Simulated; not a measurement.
Consider WS2/WSe2 (heterobilayer).

The cell holds 6 atoms: 2 W, 2 S and 2 Se. Its edges and angles: a = 3.219 Å, b = 3.219 Å, c = 42.100 Å, α = 90.0°, β = 90.0°, γ = 120.0°. Regions: layer 1 (WS2), 3 atoms (1 W and 2 S); layer 2 (WSe2), 3 atoms (1 W and 2 Se). Vacuum lies along c.

```xyz
6
Lattice="3.2187 0.0000 0.0000 -1.6093 2.7875 0.0000 0.0000 0.0000 42.1000" Properties=species:S:1:pos:R:3
W     0.0000    1.8583   17.8757
S     1.6093    0.9292   19.4274
S     1.6093    0.9292   16.3209
W     1.6093    0.9292   24.0692
Se    0.0000    0.0000   25.7791
Se    0.0000    0.0000   22.3614
```

The structure was relaxed with PBE-D3(BJ). At the settings of the band run the largest force is still 0.12 eV/Å. The runs that relaxed it are not among those shown. Spin-orbit coupling is left out unless a run names it. PAW set soft_2, made with PBE.

Gaps computed with an electronic-structure code without a self-energy: PBE 1.01 eV, PBE+SOC 0.80 eV and HSE06 1.44 eV.

What gap should G0W0 on PBE give (9×9×1 mesh, 732 empty bands, screening to 90 eV, default PAW files)?

About 1.65 eV: on its mesh the run moves the gap from 1.01 eV by +0.64 eV. Among the scalar-relativistic levels given, HSE06 is nearest (−0.21 eV). Spin-orbit coupling is not in that value; its −0.21 eV at the PBE level would bring it to about 1.44 eV. Bands and cutoff are finite, so the gap is not at the basis limit. The miss can reach some tenths of an eV and take either sign; the mesh is an error of its own. The mesh in the plane is coarse for a sheet; gap and any exciton binding can still move on denser ones. The many-body steps are scalar-relativistic: spin-orbit coupling is not in them.

Measured cost of this study's runs, whether or not they are used above (WSeS, 6 atoms, k-mesh 9×9×1, cutoff 420 eV), all on 1 × NVIDIA H100 80GB HBM3 (shared by up to 6 runs) with 3 threads of AMD EPYC 7R13 (Zen 3), shared host:

| run | level | empty bands | screening cutoff | frequencies | wall time |
| --- | --- | --- | --- | --- | --- |
| SCF and bands | PBE | – | – | – | 10 s |
| G0W0 | PBE | 732 | 90 eV | contour deformation | 3 min |
| SCF and bands | HSE06 | – | – | – | 43 s |
| SCF and bands | PBE, spin-orbit | – | – | – | 6.5 s |

[Paths, hosts, dates, memory and timing lines, banners, echoed tables and standing remarks are left out of the program output.]

[Logs are printed without paths, hosts, clocks, repeated set-up lines and the standing remarks that a program may print on its own settings, such as how far it seeks lower states.]

[Runs of the session that timed out or met a known fault of the program may be left out.]

[Cells called generated may have been cut or substituted from an entry of the Crystallography Open Database or the Materials Project.]

[Hosts, paths, dates, database ids (printed as entryN), source tags and the programs' standing remarks are cut or masked in the printed files.]
